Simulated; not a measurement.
# 1T-BiSBr 5 layers, AA: dipole of the cell against applied field, fitted and tested on a withheld row

System: 1T-BiSBr 5 layers, AA, 5 Br, 5 Bi and 5 S in the cell. Cell as run: a = 4.053, b = 4.053, c = 46.255 Å, angles 90.0, 90.0, 120.0°, 15 atoms. From the study “5-layer 1T-BiSBr (AA) in a perpendicular field”.

Method: plane-wave DFT, PBE-D3(BJ), built-in PAW; response to a field along the normal, atoms held. The program's warnings: xc potential rough in thin density. Semilocal functionals give gaps that are too small, and excitons are not included. Spin-orbit coupling is left out, which matters for the bands of elements this heavy.

Computed values, one withheld:

| applied field (V/Å) | dipole of the cell (e·Å) |
| --- | --- |
| -0.3 | -0.581 |
| -0.1 | -0.180 |
| 0 | 0.020 |
| 0.1 | ? |
| 0.5 | 1.045 |

Q: What dipole of the cell should the row at applied field = 0.1 V/Å hold? Fit a suitable law to the other rows.

**Law.** In a weak field the induced dipole is proportional to the field, so the points should lie on a straight line whose intercept is the permanent dipole. In symbols, p = c0 + c1 F, with dipole of the cell in e·Å.

**Fit.** Least squares on 4 rows: the means are 0.025 for F and 0.076 for the value; the sums about the means are Sxx = 0.3475 and Sxy = 0.7072. So c1 = Sxy/Sxx = 2.03511 and c0 = 0.076 − c1 × 0.025 = 0.025122.

| applied field (V/Å) | computed | fit | computed − fit |
| --- | --- | --- | --- |
| -0.3 | -0.581 | -0.5854 | 0.0044 |
| -0.1 | -0.180 | -0.1784 | -0.0016 |
| 0 | 0.020 | 0.0251 | -0.0051 |
| 0.5 | 1.045 | 1.0427 | 0.0023 |

The slope, 2.04 e Å²/V, is the response of the cell; times 14.40 eV Å it is a polarisability volume α of 29.3 Å³. Over the cell's area of 14.23 Å², 4πα/A = 25.9 Å, which in a slab model is d (1 − 1/ε).

**Prediction.** At applied field = 0.1 V/Å the law predicts 0.2286 e·Å. The computed value is 0.219 e·Å, 0.0096 below the prediction (4.2 % of it). The row lies between fitted rows, so this is an interpolation. The miss is 2.6 times the rms residual of the fit, 0.0037.

Measured cost of this study's runs, whether or not they are used above (PBE-D3(BJ), BiSBr, 15 atoms, k-mesh 12×12×1, cutoff 420 eV), all on 4 threads of AMD EPYC 7R13 (Zen 3), shared host:

| run | runs | wall time |
| --- | --- | --- |
| SCF, bands and DOS | 2 | 89 s to 1.8 min each |
| SCF and bands | 3 | 82 to 92 s each |

[Hosts, paths, dates, database ids (printed as entryN), source tags and the programs' standing remarks are cut or masked in the printed files.]

[Maps of the electrostatic potential energy from the program leave out the sawtooth potential of an applied field or a dipole correction, so their vacuum need not be flat; planar profiles and work functions include it.]
